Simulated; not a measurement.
# ZnSe/BeTe: band offsets and transmission through a thin layer, part 5 of 5

Is the second crystal in ZnSe/BeTe a barrier for electrons, for holes, or both? The lead is ZnSe zinc blende(001) and the layer set into it BeTe zinc blende(001), on a common net of side 4.002 Å (-1.4 % and +0.0 % against typed lattice constants near PBE's). Layer spacings come from each crystal relaxed along the normal on that net, and the joins take bond lengths estimated from both crystals. The first steps treat the bulk crystals alone. PBEsol has lattice constants of its own, so the true strain differs.

PBEsol DFT, plane waves, PAW files (the session's first sound run).

So far. Step 13 (Relaxing the interfaces): The largest force component on a free atom ends at 0.020 eV/Å. Step 14 (T(E) with relaxed joins, stack ZnSe 14 / BeTe 8 …): At the listed wavevectors the lead's channels close after -1.08 eV and open again at +0.18 eV (grid energies). At +0.38 eV, 0.2 eV over the upper of these grid energies, the mean transmission is 0.012, and at -1.28 eV it is 2.6. In the worse lead the potential repeats within 3.8 meV, which the program lets pass.

### 15. Band offsets on the relaxed joins

This step: Band offsets by the line-up of averaged potentials, PBEsol DFT, plane waves, PAW files.

The spacings at the joins set the interface dipole, so the alignment is repeated on the relaxed stack.

The input, align.yaml:

```yaml
offset:
  left: { bulk: { run: ZnSe.run }, window: [6.078, 11.676], period: 2.7992 }
  right: { bulk: { run: BeTe.run }, window: [22.285, 26.111], period: 2.7793 }
  interface: { run: relaxed.run, axis: 3 }
```

On the command line:

```sh
dft align-bands align.yaml -- --threads 4 --pin off
```

Numbers of over 12 decimals in the logs are rounded to 6 here.

Log:

```text
valence offset +0.484 eV, conduction offset +1.006 eV (right less left)
[...]
line-up +1.1360 eV
```

Wall time 0.07 s (4 threads of Arm Neoverse V2, shared host).

Numbers from this step:

- valence-band offset: 0.4843 eV
- conduction-band offset: 1.006 eV
- line-up of the mean potentials: 1.136 eV
- climb of the potential across the left window: 0.002620 eV
- climb of the potential across the right window: -0.006261 eV

The valence offset is +0.48 eV. Inside the windows the averaged potential varies by 0.022 eV at most, within the program's limit of 0.03 eV. By hand: the valence edge lies +1.723 eV from the mean potential in the first crystal and +1.071 eV in the second, and the means differ by +1.136 eV across the join, so the offset is (+1.071) − (+1.723) + (+1.136) = +0.484 eV.

### 16. A repeat with changed settings: scf.lower_state_search = "standard"

This step: PBEsol DFT, plane waves, PAW files; ballistic transmission by layer matching, the first crystal as both leads; changed: scf.lower_state_search = "standard".

System of this step: ZnSe (14) / BeTe (2). The cell holds 16 atoms: 7 Zn, 7 Se, 1 Be and 1 Te. Its edges and angles: a = 4.002 Å, b = 4.002 Å, c = 22.295 Å, α = 90.0°, β = 90.0°, γ = 90.0°. Regions: 0: ZnSe, 14 atoms (7 Zn and 7 Se); 1: BeTe, 2 atoms (1 Be and 1 Te). The structure's axis is c.

This run repeats an earlier one, its twin (the barrier run, ZnSe 14 / BeTe 2), with one setting changed (scf.lower_state_search; files written aside). It is meant to test how the run responds. Where the input is shown as a difference, that is against the step before, not the twin.

The input, input.yaml:

```yaml
crystal:
  lattice:
    - [4.002, 0.0, 0.0]
    - [0.0, 4.002, 0.0]
    - [0.0, 0.0, 22.2945217592]
  atoms:
    - { symbol: Zn, position: [0.0, 0.0, 0.0] }
    - { symbol: Se, position: [0.5, 0.0, 0.0627767006] }
    - { symbol: Zn, position: [0.5, 0.5, 0.1255534012] }
    - { symbol: Se, position: [0.0, 0.5, 0.1883301018] }
    - { symbol: Zn, position: [0.0, 0.0, 0.2511068024] }
    - { symbol: Se, position: [0.5, 0.0, 0.313883503] }
    - { symbol: Zn, position: [0.5, 0.5, 0.3766602036] }
    - { symbol: Se, position: [0.0, 0.5, 0.4394369042] }
    - { symbol: Zn, position: [0.0, 0.0, 0.5022136048] }
    - { symbol: Se, position: [0.5, 0.0, 0.5649903054] }
    - { symbol: Zn, position: [0.5, 0.5, 0.627767006] }
    - { symbol: Se, position: [0.0, 0.5, 0.6905437067] }
    - { symbol: Zn, position: [0.0, 0.0, 0.7533204073] }
    - { symbol: Se, position: [0.5, 0.0, 0.8160971079] }
    - { symbol: Be, position: [0.5, 0.5, 0.8591232986] }
    - { symbol: Te, position: [0.0, 0.5, 0.9214539239] }
kpoints:
  mp_grid: { grid: [6, 6, 1] }
scf:
  occupations: { method: fermi_dirac, width: 0.02585 }
  max_iter: 120
  lower_state_search: standard
hamiltonian:
  xc: pbesol
output:
  eigenvalues: true
  transmission:
    leads: [[6, 8]]
    kpoints: [[0.0, 0.0]]
    e_range: [-2.1, 2.6]
    de: 0.06
  write_potential: true
  write_density: true
  volumetric_format: npy
```

On the command line:

```sh
dft run input.yaml --threads 4 --pin off --max-ram 10240MiB --backend cpu --events-out ev --progress --plain --runs-dir out
```

Log:

```text
[...]
Crystal: 16 atoms, lattice volume = 357.069 Å³
Basis set: ecut = 420 eV, 6987 PW (Γ)
Bands: 129, of which v1, the nominal top of the filled ones, is band 107 counted from 1 (106 counted from 0)
Symmetry: 4 space group operations
[...]
k-points: 16 of 36
[...]
SCF iter   1: F=—  HF=-67937.594258 eV  |F-HF|=—  |Δ(HF+E_count)|=         —  Δρ=3.74e-3  dr2=5.68e-2  ethr=1.77e-3  ⟨swp⟩=7.0  Hψ=8368  notcnv=0  defer=66
[...]
SCF iter   9: F=-67937.575680 eV  HF=-67937.575680 eV  |F-HF|=3.04e-8  |Δ(HF+E_count)|=   5.43e-8  Δρ=3.67e-6  dr2=5.04e-8  ethr=4.67e-11  ⟨swp⟩=9.1  Hψ=9329  notcnv=0
SCF 1 converged in 9 iterations: F = -67937.575680 eV  dr2 = 5.04e-8
[...]
transmission: 4 of 30 steps passed
transmission: 8 of 30 steps passed
[...]
transmission: 30 of 30 steps passed
SCF converged after 9 iterations
Free energy (F): -67937.575680 eV
[...]
Internal energy: -67937.575680 eV  (E = F + TS)
E sigma→0 (E₀):  -67937.575680 eV
Fermi energy:    7.860622 eV
[...]
--- Band table (eV; the first three rows and the last of 16) ---
  k-point 0: bands = [... 103 lower, 6.6783, 6.9226, 7.1069, 7.3771, 8.3210, 9.1598, 9.7533, 9.7699, ... 18 higher]
  k-point 1: bands = [... 103 lower, 6.5401, 6.5766, 6.8414, 7.0034, 9.3669, 9.5913, 9.7256, 10.1170, ... 18 higher]
  k-point 2: bands = [... 103 lower, 6.2605, 6.3178, 6.3843, 6.6534, 9.5085, 9.7223, 9.8253, 10.0643, ... 18 higher]
  k-point 15: bands = [... 103 lower, 4.6036, 4.6651, 4.9086, 4.9325, 9.5490, 9.7800, 9.9375, 10.4084, ... 18 higher]
--- Transmission ---
  basis      : 137 plane waves across, 30 finite elements along
  points     : 1, as listed
[...]
channels       : 0.000000e0 a spin
[...]
slowest decay  : 0.0687 /Å at (0.0000, 0.0000)
  junction   : crystal 0 to crystal 0, 9.10 to 28.59 Å
    transmission   : 0.000000e0 a spin
[...]
```

Wall time 30 s (4 threads); peak memory 1.4 GiB.

Numbers from this step:

```yaml
free_energy: -67937.5757 eV
fermi_energy: 7.861 eV
potential_step_in_the_lower_lead: 10.5 meV
```

One spin. Transmission, mean over the listed wavevectors against energy, zero at the Fermi level:

| energy (eV) | transmission, mean over the listed wavevectors |
| --- | --- |
| -2.10 | 1.33 |
| -1.98 | 1.35 |
| -1.86 | 1.36 |
| -1.74 | 1.38 |
| -1.62 | 1.38 |
| -1.44 | 1.37 |
| -1.32 | 1.35 |
| -1.20 | 1.29 |
| -1.08 | 1.17 |
| -0.96 | 0.938 |
| -0.84 | 0 |
| -0.72 | 0 |
| -0.60 | 0 |
| -0.48 | 0 |
| -0.30 | 0 |
| -0.18 | 0 |
| -0.06 | 0 |
| 0.00 | 0 |
| 0.06 | 0 |
| 0.18 | 0 |
| 0.30 | 0.157 |
| 0.42 | 0.365 |
| 0.54 | 0.462 |
| 0.66 | 0.510 |
| 0.78 | 0.526 |
| 0.96 | 0.498 |
| 1.08 | 0.428 |
| 1.20 | 0.287 |
| 1.32 | 0.0734 |
| 1.44 | 0.0359 |
| 1.56 | 0.355 |
| 1.68 | 0.625 |
| 1.80 | 0.758 |
| 1.92 | 1.01 |
| 2.10 | 1.02 |
| 2.22 | 0.955 |
| 2.34 | 1.18 |
| 2.46 | 1.21 |
| 2.58 | 1.20 |

The energy agrees with the twin's within 2e-6 eV and the result to the printed digits, after as many cycles: the change makes no difference here.

### 17. Outcome

```yaml
valence_band_offset_barrier_less_lead: 0.658 eV
conduction_band_offset_barrier_less_lead: 1.18 eV
valence_band_offset_relaxed_joins: 0.484 eV
conduction_band_offset_relaxed_joins: 1.01 eV
```

In words: On joins as laid the valence offset is +0.66 eV and the conduction offset +1.18 eV. The gaps are staggered (type II): the layer blocks electrons and collects holes. The offsets join the lowest edges, whatever their valley, so carriers of one wavevector can meet a higher barrier. On relaxed joins the offsets are +0.48 and +1.01 eV, of the same type. A semilocal functional narrows gaps, and that error enters the offsets. The transmission is the mean over the listed wavevectors alone, without spin-orbit coupling.

[Logs are printed without paths, hosts, clocks, repeated set-up lines and the standing remarks that a program may print on its own settings, such as how far it seeks lower states.]

[Hosts, paths, dates, database ids (printed as entryN), source tags and the programs' standing remarks are cut or masked in the printed files.]
